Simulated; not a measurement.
# Current across vacuum gaps: Mg(0001) / 3.5 Å vacuum / Mg(0001) and others

The current across several gaps between the same faces, first Mg(0001) / 3.5 Å vacuum / Mg(0001).

Main program and level: unnamed code; plane-wave DFT, r2SCAN, PAW files; density and current solved under bias between two reservoirs (Landauer), atoms on ideal sites.

### Step 1. The structure

The cell holds 20 atoms: 20 Mg. Its edges and angles: a = 3.209 Å, b = 3.209 Å, c = 64.393 Å, α = 90.0°, β = 90.0°, γ = 120.0°. It derives from Mg. Regions: left lead, 10 atoms (10 Mg); right lead, 10 atoms (10 Mg). Vacuum lies along c.

### Step 2. The sweep at 3.5 Å

The density is solved on a 7×7 mesh with one point along the slab's normal, since vacuum closes the cell; the transmission takes a finer 16×16 mesh, because tunnelling weighs small parts of the zone. The current is taken at 300 K, and the energy step of 0.036 eV resolves that Fermi function; the density is filled with the wider smearing of 0.1 eV, which the coarser mesh needs. The outer part of each lead acts as a reservoir.

Input file input.yaml:

```yaml
crystal:
  lattice:
    - [3.20927, 0.0, 0.0]
    - [-1.604635, 2.7793093476, 0.0]
    - [0.0, 0.0, 64.39297]
  atoms:
    - { symbol: Mg, position: [0.3333333333, 0.6666666667, 0.1087075188] }
    - { symbol: Mg, position: [0.6666666667, 0.3333333333, 0.1491648079] }
    - { symbol: Mg, position: [0.3333333333, 0.6666666667, 0.1896220969] }
    - { symbol: Mg, position: [0.6666666667, 0.3333333333, 0.230079386] }
    - { symbol: Mg, position: [0.3333333333, 0.6666666667, 0.270536675] }
    - { symbol: Mg, position: [0.6666666667, 0.3333333333, 0.3109939641] }
    - { symbol: Mg, position: [0.3333333333, 0.6666666667, 0.3514512531] }
    - { symbol: Mg, position: [0.6666666667, 0.3333333333, 0.3919085422] }
    - { symbol: Mg, position: [0.3333333333, 0.6666666667, 0.4323658312] }
    - { symbol: Mg, position: [0.6666666667, 0.3333333333, 0.4728231203] }
    - { symbol: Mg, position: [0.6666666667, 0.3333333333, 0.5271768797] }
    - { symbol: Mg, position: [0.3333333333, 0.6666666667, 0.5676341688] }
    - { symbol: Mg, position: [0.6666666667, 0.3333333333, 0.6080914578] }
    - { symbol: Mg, position: [0.3333333333, 0.6666666667, 0.6485487469] }
    - { symbol: Mg, position: [0.6666666667, 0.3333333333, 0.6890060359] }
    - { symbol: Mg, position: [0.3333333333, 0.6666666667, 0.729463325] }
    - { symbol: Mg, position: [0.6666666667, 0.3333333333, 0.769920614] }
    - { symbol: Mg, position: [0.3333333333, 0.6666666667, 0.8103779031] }
    - { symbol: Mg, position: [0.6666666667, 0.3333333333, 0.8508351921] }
    - { symbol: Mg, position: [0.3333333333, 0.6666666667, 0.8912924812] }
kpoints:
  mp_grid: { grid: [7, 7, 1] }
hamiltonian:
  xc: r2scan
scf:
  occupations: { method: fermi_dirac, width: 0.1 }
  max_iter: 80
output:
  current_voltage:
    leads: [[4, 6], [14, 16]]
    bias: [0.25, 0.5, 1.0]
    kmesh: [16, 16]
    de: 0.036
    electrode_ends: [9, 10]
  write_potential: true
  write_density: true
  volumetric_format: npy
  elf: true
```

The run is started by

```
$ dft run input.yaml --threads 8 --pin off --max-ram 14336MiB --backend cpu --events-out ev --progress --plain --runs-dir out
```

Numbers of over 12 decimals in the logs are rounded to 6 here.

What it wrote:

```text
Engine: dft, aarch64-unknown-linux-gnu
Pseudopotentials: kind: paw
Pseudopotential: Mg, paw, valence charge 10, recommended cutoff 500 eV (meta_gga), Mg.paw
Functional definition: r2SCAN
  parameter k0 = 0.174
  parameter k1 = 0.065
  parameter a1 = 4.9479
  exchange = r2scan_x(k0 = k0, k1 = k1, a1 = a1)
  correlation = r2scan_c
Crystal: 20 atoms, lattice volume = 574.357 Å³
Basis set: ecut = 500 eV, 14533 PW (Γ), exchange–correlation on 96×96×1920 points (64 copies of the dense FFT grid, shifted against one another)
Bands: 120, of which v1, the nominal top of the filled ones, is band 100 counted from 1 (99 counted from 0)
Symmetry: 12 space group operations
Space group: P-6m2 (ITA 187), of the structure as read, at distance tolerance 8.3e-5 Å
k-points: 8 of 49 (time reversal used)
Non-local potential: Mg, projectors of the file, l = 0: 3, l = 1: 2, l = 2: 1
PAW form: soft (Blöchl's): semilocal exchange-correlation on the pseudo side does not see the compensation charge
PAW frozen core: Mg, regenerated for the run's functional (the file was generated under x = pbe(κ = 0.804, μ = 0.219515), c = pbe(β = 0.066725))
PAW one-centre angular grid: Mg, 302 points (default); XC on 224 Gauss nodes
Initial density: superposition of atomic densities (neutral atoms: chi_scale 0, normalization atom), corrected by the library's trained network
Initial wavefunctions: pseudopotential atomic-orbital guess
Functional: x = r2scan, c = r2scan; τ floored in thin density (d = 2e-4 eV/Å³)
SCF iter   1: F=—  HF=-38527.152101 eV  |F-HF|=—  |Δ(HF+E_count)|=         —  Δρ=6.64e-3  dr2=3.41e0  dr2_τ=5.43e-3  ethr=1.77e-3  ⟨swp⟩=10.2  Hψ=4239  notcnv=0  defer=24
preconditioner: auto → LDOS  [metal: Δε(μ)=0.036 eV  Ē_g=5.360 eV  σ=0.100 eV  W_gap=0.09  n_scr=88 (ndim 8)  ℏωp=9.8 eV  f_vac=0.162  D(μ)=8.59/eV (n_scr^D=32)  β→1.0]
SCF iter   2: F=—  HF=-38527.225397 eV  |F-HF|=—  |Δ(HF+E_count)|=   7.33e-2  Δρ=2.76e-3  dr2=6.65e-2  dr2_τ=4.55e-4  ethr=1.71e-3  ⟨swp⟩=2.2  Hψ=1203  notcnv=0  defer=25
SCF iter   3: F=—  HF=-38527.201262 eV  |F-HF|=—  |Δ(HF+E_count)|=   2.41e-2  Δρ=9.44e-4  dr2=4.16e-3  dr2_τ=5.65e-5  ethr=3.33e-5  ⟨swp⟩=2.0  Hψ=1870  notcnv=0  defer=25
SCF iter   4: F=—  HF=-38527.199213 eV  |F-HF|=—  |Δ(HF+E_count)|=   2.05e-3  Δρ=1.03e-4  dr2=2.72e-4  dr2_τ=6.63e-7  ethr=2.08e-6  ⟨swp⟩=2.0  Hψ=1737  notcnv=0  defer=25
SCF iter   5: F=—  HF=-38527.199243 eV  |F-HF|=—  |Δ(HF+E_count)|=   2.97e-5  Δρ=1.49e-5  dr2=4.75e-6  dr2_τ=1.25e-8  ethr=1.36e-7  ⟨swp⟩=2.0  Hψ=1060  notcnv=0  defer=25
SCF iter   6: F=—  HF=-38527.199332 eV  |F-HF|=—  |Δ(HF+E_count)|=   8.96e-5  Δρ=4.36e-6  dr2=2.77e-7  dr2_τ=7.67e-10  ethr=2.37e-9  ⟨swp⟩=2.0  Hψ=1147  notcnv=0  defer=25
SCF iter   7: F=-38527.199333 eV  HF=-38527.199333 eV  |F-HF|=4.87e-10  |Δ(HF+E_count)|=   2.23e-7  Δρ=1.08e-6  dr2=2.05e-8  dr2_τ=8.16e-11  ethr=5.00e-11  ⟨swp⟩=13.8  Hψ=3234  notcnv=0
SCF 1 converged in 7 iterations: F = -38527.199333 eV  dr2 = 2.05e-8
  greatest PAW one-centre occupation: 1.000 electrons in one spin orbital (limit 2), on the Mg atom at site 11 (counted from 0), in its partial waves of l = 0
bias +0 V, iteration  1: dr2 7.56e-3 eV, mean Fermi level 3.8957 eV
bias +0 V, iteration  2: dr2 3.74e-4 eV, mean Fermi level 3.8991 eV
bias +0 V, iteration  3: dr2 4.66e-6 eV, mean Fermi level 3.8996 eV
bias +0 V, iteration  4: dr2 1.68e-7 eV, mean Fermi level 3.8997 eV
bias +0 V, iteration  5: dr2 1.42e-8 eV, mean Fermi level 3.8997 eV
bias +0.25 V, iteration  1: dr2 7.01e0 eV, mean Fermi level 3.8886 eV
bias +0.25 V, iteration  2: dr2 2.21e-1 eV, mean Fermi level 3.8991 eV
bias +0.25 V, iteration  3: dr2 4.96e-4 eV, mean Fermi level 3.8991 eV
bias +0.25 V, iteration  4: dr2 5.66e-6 eV, mean Fermi level 3.8993 eV
bias +0.25 V, iteration  5: dr2 6.36e-7 eV, mean Fermi level 3.8993 eV
bias +0.25 V, iteration  6: dr2 2.69e-8 eV, mean Fermi level 3.8993 eV
bias +0.5 V, iteration  1: dr2 6.57e0 eV, mean Fermi level 3.8793 eV
bias +0.5 V, iteration  2: dr2 2.25e-1 eV, mean Fermi level 3.8946 eV
bias +0.5 V, iteration  3: dr2 8.80e-3 eV, mean Fermi level 3.8938 eV
bias +0.5 V, iteration  4: dr2 7.47e-5 eV, mean Fermi level 3.8943 eV
bias +0.5 V, iteration  5: dr2 5.89e-6 eV, mean Fermi level 3.8942 eV
bias +0.5 V, iteration  6: dr2 1.78e-6 eV, mean Fermi level 3.8942 eV
bias +0.5 V, iteration  7: dr2 1.85e-7 eV, mean Fermi level 3.8942 eV
bias +0.5 V, iteration  8: dr2 9.46e-9 eV, mean Fermi level 3.8942 eV
bias +1 V, iteration  1: dr2 2.27e1 eV, mean Fermi level 3.8199 eV
bias +1 V, iteration  2: dr2 1.80e0 eV, mean Fermi level 3.8692 eV
bias +1 V, iteration  3: dr2 3.77e-1 eV, mean Fermi level 3.8685 eV
bias +1 V, iteration  4: dr2 2.40e-2 eV, mean Fermi level 3.8691 eV
bias +1 V, iteration  5: dr2 2.90e-3 eV, mean Fermi level 3.8682 eV
bias +1 V, iteration  6: dr2 1.27e-4 eV, mean Fermi level 3.8681 eV
bias +1 V, iteration  7: dr2 1.18e-5 eV, mean Fermi level 3.8681 eV
bias +1 V, iteration  8: dr2 1.92e-6 eV, mean Fermi level 3.8680 eV
bias +1 V, iteration  9: dr2 1.17e-7 eV, mean Fermi level 3.8680 eV
bias +1 V, iteration 10: dr2 1.09e-8 eV, mean Fermi level 3.8680 eV
transmission: 105 of 1050 steps passed
transmission: 210 of 1050 steps passed
[...]
transmission: 1050 of 1050 steps passed
WARN: The output density's exchange-correlation potential varies sharply where the density is thin. Do not read a vacuum level from v_tot or v_xc, or from such a field of the output density. On a cell that repeats whose density bears no net charge and no dipole along the vacuum's axis use v_es (v_loc + v_h of the components); under efield.dipole_correction with no amplitude use v_es + v_field, which holds any externa [...]
SCF converged after 7 iterations
Free energy (F): -38527.199333 eV
Harris-Foulkes:  -38527.199333 eV  (|F-HF|=4.87e-10)
Internal energy: -38526.918477 eV  (E = F + TS)
E sigma→0 (E₀):  -38527.058905 eV
Entropy (-TS):   -0.280856 eV (-14.043 meV/atom)
Fermi energy:    3.899895 eV
--- Per-component energies (eV) ---
  E_band       = -7814.112478
  E_kinetic    = 1480.956077
  E_local      = -160357.039207  (includes V_loc(G=0)·N_el)
  E_nonlocal   = 1918.344247
  E_hartree    = 75363.097904
  E_xc         = -523.660232
  E_vxc        = -760.922160  (∫ρ·V_xc dr)
  E_paw        = -5927.465360  (= ΣΔE_a)
  E_vpaw       = -871.749368  (= ΣTr[D̂ρ^β])
  E_aug_tail   = -0.000028  (compensation charges beyond the density's cutoff)
  E_vtau       = 50.133811  (kinetic-family band-sum trace: ∫τ·v_τ [+ j·A + Jᵃ·Aᵃ] dr)
  E_ewald      = 49519.372287
  E_core_change = -0.524163  (= ΣΔE_core)
  E_smearing   = -0.280856  (= −TS)
  E_closure    = 0.000000  (closes the sum)
  Σ components = -38527.199333   (vs F -38527.199333, Δ=0.00e0)
--- Band table (eV; the first three rows and the last of 8) ---
  k-point 0: bands = [... 96 lower, 0.4681, 0.8057, 1.3800, 1.8801, 2.1341, 2.7291, 3.4893, 3.9246, ... 16 higher]
  k-point 1: bands = [... 96 lower, 0.8776, 1.2124, 1.7851, 2.2854, 2.5326, 3.1275, 3.8836, 4.3159, ... 16 higher]
  k-point 2: bands = [... 96 lower, 2.0888, 2.4134, 2.9798, 3.4651, 3.7194, 4.2791, 4.9646, 5.3830, ... 16 higher]
  k-point 7: bands = [... 96 lower, 4.1672, 4.1779, 4.1801, 4.2532, 4.2569, 4.3286, 4.3343, 4.3758, ... 16 higher]
--- Current–voltage curve ---
  leads      : [4, 6] from 7.00 to 30.45 and [14, 16] from 33.95 to 57.39 Å, reservoirs outside 21.92 and 42.47
  electrodes : end at 30.45 and 33.95 Å
  density    : 160 bands, filled at a thermal energy of 1.000e-1 eV; current at 300 K
  bias (V)   current (A)   every other point   every other energy   edges, levels   drop (V)   electrons moved   misfit (meV)   iterations
        +0      0.0000e0            0.0000e0             0.0000e0        0.0000e0     +0.000            0.00e0           26.2   5
     +0.25     1.0695e-5           1.1199e-5            1.0703e-5       4.5588e-9     +0.088           1.28e-3           73.5   6
      +0.5     1.9894e-5           1.9682e-5            1.9893e-5       1.1814e-7     +0.185           2.80e-3          118.4   8
        +1     3.2865e-5           3.2793e-5            3.2868e-5       5.0738e-8     +0.411           6.25e-3          204.4   10
  At 0 V the conductance is 4.6233e-5 S, 5.1834e14 S/m².
```

Wall time 5 min (8 threads of Arm Neoverse V1, shared host); peak memory 5.6 GiB.

Numbers from this step:

| Quantity | Value |
| --- | --- |
| free energy | -38527.1993 eV |
| energy at zero smearing | -38527.0589 eV |
| Fermi energy | 3.900 eV |
| conductance at 0 V | 5.18e14 S/m² |
| conductance at 0 V per cell | 0.5967 G₀ |
| current at 0.25 V | 1.07e-5 A |
| voltage drop at 0.25 V | 0.08790 V |
| current at 0.5 V | 1.99e-5 A |
| voltage drop at 0.5 V | 0.1854 V |
| current at 1 V | 3.29e-5 A |
| voltage drop at 1 V | 0.4111 V |
| cell area | 8.920 Å² |
| I/V at the lowest positive bias, per cell | 0.5521 G₀ |

Cell area 8.920 Å². Table of current through one cell, I by bias:

```
bias (V)  current through one cell, I (μA)
   0.000                                 0
   0.250                              10.7
   0.500                              19.9
   1.000                              32.9
```

Curves for up to five of the biases; the window between the two Fermi levels is ±V/2. Table of transmission per spin, zone mean by energy, zero at the mean Fermi level; read off at these points:

```
energy (eV)    0 V  0.25 V  0.5 V    1 V
     -0.792      -       -      -  0.436
     -0.720      -       -      -  0.447
     -0.648      -       -      -  0.429
     -0.540      -       -  0.479  0.396
     -0.468      -       -  0.408  0.367
     -0.396      -   0.435  0.418  0.398
     -0.324      -   0.452  0.444  0.408
     -0.252  0.555   0.526  0.480  0.421
     -0.144  0.608   0.561  0.520  0.399
     -0.072  0.580   0.570  0.556  0.386
      0.000  0.596   0.561  0.503  0.384
      0.036  0.612   0.526  0.506  0.403
      0.072  0.603   0.499  0.466  0.414
      0.144  0.582   0.562  0.489  0.447
      0.252  0.668   0.606  0.564  0.381
      0.324      -   0.597  0.522  0.408
      0.396      -   0.654  0.629  0.516
      0.468      -       -  0.658  0.586
      0.540      -       -  0.679  0.623
      0.648      -       -      -  0.672
      0.720      -       -      -  0.658
      0.792      -       -      -  0.680
```

Table of open channels of the leads at 0 V, zone mean by energy, zero at the Fermi level:

```
energy (eV)  channels left  channels right
     -0.288          0.777           0.777
     -0.252          0.824           0.824
     -0.216          0.824           0.824
     -0.180          0.918           0.918
     -0.144          0.918           0.918
     -0.108          0.871           0.871
     -0.072          0.824           0.824
     -0.036          0.824           0.824
      0.000          0.824           0.824
      0.036          0.848           0.848
      0.072          0.895           0.895
      0.108          0.895           0.895
      0.144          0.871           0.871
      0.180          0.871           0.871
      0.216          0.918           0.918
      0.252           1.01            1.01
      0.288           1.01            1.01
```

The Hartree potential energy less that at 0 V, planar mean by z:

```
z (Å)  0.25 V (eV)  0.5 V (eV)  1 V (eV)
    2       0.0450      0.0814     0.158
    4       0.0952       0.176     0.346
    6        0.125       0.237     0.457
    8        0.129       0.247     0.470
   10        0.120       0.233     0.448
   12        0.115       0.222     0.425
   14        0.105       0.203     0.395
   16       0.0938       0.184     0.359
   18       0.0845       0.169     0.336
   20       0.0587       0.122     0.267
   22       0.0597       0.130     0.284
   24       0.0395       0.100     0.244
   26       0.0260      0.0713     0.195
   28       0.0222      0.0592     0.160
   30       0.0122      0.0289    0.0996
   32     -0.00800     -0.0308   -0.0543
   34      -0.0260     -0.0632    -0.127
   36      -0.0113     -0.0124  -0.00464
   38      -0.0166     -0.0267   -0.0483
   40      -0.0183     -0.0275   -0.0631
   42      -0.0458     -0.0850    -0.175
   44      -0.0468     -0.0989    -0.218
   46      -0.0689      -0.139    -0.289
   48      -0.0948      -0.191    -0.392
   50       -0.104      -0.209    -0.438
   52       -0.115      -0.234    -0.479
   54       -0.124      -0.250    -0.518
   56       -0.130      -0.259    -0.536
   58       -0.125      -0.252    -0.529
   60       -0.114      -0.221    -0.443
   62      -0.0675      -0.131    -0.262
   64      -0.0162     -0.0342   -0.0705
```

Valence density in the ca plane at fractional y = 0.333, with atoms of Mg within 0.2 Å of it. It is the smooth field of the valence electrons, not physical close to the nuclei.

Ten steps, logarithmic in the rise over the least value, from '0' (0 e/Å³) to '9' (24 e/Å³), each cell a mean:
```
00000000121000000000001221000000000000000000
00000001686100000000004874000000000000000000
00000002898300000000016995100000000000000000
00000001576100000000004773000000000000000000
00000000121000000000001210000000000000000000
00000000000000000000000000000000000000000000
00000000000000000000000000000000000000000000
00000000000000000000000000000000000000000000
```
Columns run along c (16.0 Å, from fractional 0.72 to 0.97 of the cell), rows up along a (3.2 Å). Atoms in or near the plane, at fractional coordinates: Mg at (0.77, 0.67), Mg at (0.85, 0.67).

Electrostatic potential energy in the ca plane at fractional y = 0.333, with atoms of Mg within 0.2 Å of it. With pseudopotentials it is smooth inside the atoms' cores, unlike the true potential.

Values in eV, 5 rows by 16 columns, each cell a mean:
```
  4   4   0 -20   0   4   4   2 -19  -4   5   4   6   7   8   8
  5   5  -7 -45  -5   6   6   0 -41 -15   5   6   7   8   8   8
  4   4   0 -22   0   4   4   2 -20  -4   5   4   6   7   8   8
  0   1   5   2   5   1   0   5   2   4   2  -1   5   7   8   8
 -1   1   5   2   5   1   0   5   3   4   2  -1   5   7   8   8
```
Columns run along c (16.0 Å, from fractional 0.72 to 0.97 of the cell; values clipped at the 3rd and 97th percentile), rows up along a (3.2 Å). Atoms in or near the plane, at fractional coordinates: Mg at (0.77, 0.67), Mg at (0.85, 0.67).

ELF in the ca plane at fractional y = 0.333, with atoms of Mg within 0.2 Å of it. It is the smooth field of the valence electrons, not physical close to the nuclei.

Ten even steps from '0' (0.00) to '9' (0.79), each cell a mean:
```
65456751111157654567620111366656787642000000
77777731444126788887503442157889998642000000
88888722434216888887404344057899998642000000
77777731344127777787503442157789998642000000
64346752111157653467631111466545687642000000
31113666434566411135664445664211256532000000
20002667767766310025666777664100146531000000
31014665433566410136664335665211267532000000
```
Columns run along c (16.0 Å, from fractional 0.72 to 0.97 of the cell), rows up along a (3.2 Å). Atoms in or near the plane, at fractional coordinates: Mg at (0.77, 0.67), Mg at (0.85, 0.67).

I/V at 0.25 V is 0.5521 G0 per cell.

By hand: at 1 V the transmission averages 0.423 per spin between −V/2 and V/2, so I ≈ G0 T V = 7.748×10⁻⁵ S × 0.423 × 1 V = 3.3e-5 A, against 3.3e-5 A from the program's sum.

(Continued in part 2 of 2.)

[Logs are printed without paths, hosts, clocks, repeated set-up lines and the standing remarks that a program may print on its own settings, such as how far it seeks lower states.]

[Hosts, paths, dates, database ids (printed as entryN), source tags and the programs' standing remarks are cut or masked in the printed files.]
